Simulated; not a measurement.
```
! title: Surface bands of Si(111)-(1x1)-Ag, T4 site, H below
! method: plane-wave DFT, PBEsol, built-in PAW (and 2 further levels or steps)
! program: unnamed code
! settings of one run: cutoff 420 eV, 12×12×1 k-mesh, smearing width 0.05 eV, surface Si(111)-(1x1)-Ag, T4 site, H below
! cost: 5 runs, 15 min in all on 4 threads of Arm Neoverse V1, shared host (the runs of this entry)
! notes: The program’s warnings: xc potential rough in thin density. Semilocal functionals give gaps that are too small, and confinement in a thin slab widens them. The in-plane lattice is held at a typed value, so part of the relaxation answers the strain against the functional’s own lattice constant. Image-potential states are missing at this level, since the potential falls off too fast in the vacuum.
! ionisation energy, upper face, without spin-orbit coupling: 4.06 eV
! electron affinity, upper face, without spin-orbit coupling: 3.62 eV
! ionisation energy, upper face, with spin-orbit coupling: 3.99 eV
! electron affinity, upper face, with spin-orbit coupling: 3.48 eV
! gap without spin-orbit coupling: 0.445 eV
! gap with spin-orbit coupling: 0.503 eV
! largest split over 2k that stays linear in k: 0.140 eV Å
! surface-weighted level nearest the Fermi level at the zone centre: 1.03 eV
! surface-weighted level nearest the Fermi level at K: -0.859 eV
! surface-weighted level nearest the Fermi level at M: -1.23 eV
CELL_PARAMETERS angstrom
3.83959 0.00000 0.00000
-1.91979 3.32518 0.00000
0.00000 0.00000 34.42380
ATOMIC_POSITIONS crystal
H 0.00000 0.00000 0.26124
Si 0.00000 0.00000 0.30502
Si 0.66667 0.33333 0.32779
Si 0.66667 0.33333 0.39609
Si 0.33333 0.66667 0.41886
Si 0.33333 0.66667 0.48719
Si 0.00000 0.00000 0.50998
Si 0.00000 0.00000 0.57834
Si 0.66667 0.33333 0.60087
Si 0.66667 0.33333 0.66914
Si 0.33333 0.66667 0.69547
Ag 0.66667 0.33333 0.74258
```

[Logs are printed without paths, hosts, clocks, repeated set-up lines and the standing remarks that a program may print on its own settings, such as how far it seeks lower states.]

[Hosts, paths, dates, database ids (printed as entryN), source tags and the programs' standing remarks are cut or masked in the printed files.]

[Maps of the electrostatic potential energy from the program leave out the sawtooth potential of an applied field or a dipole correction, so their vacuum need not be flat; planar profiles and work functions include it.]
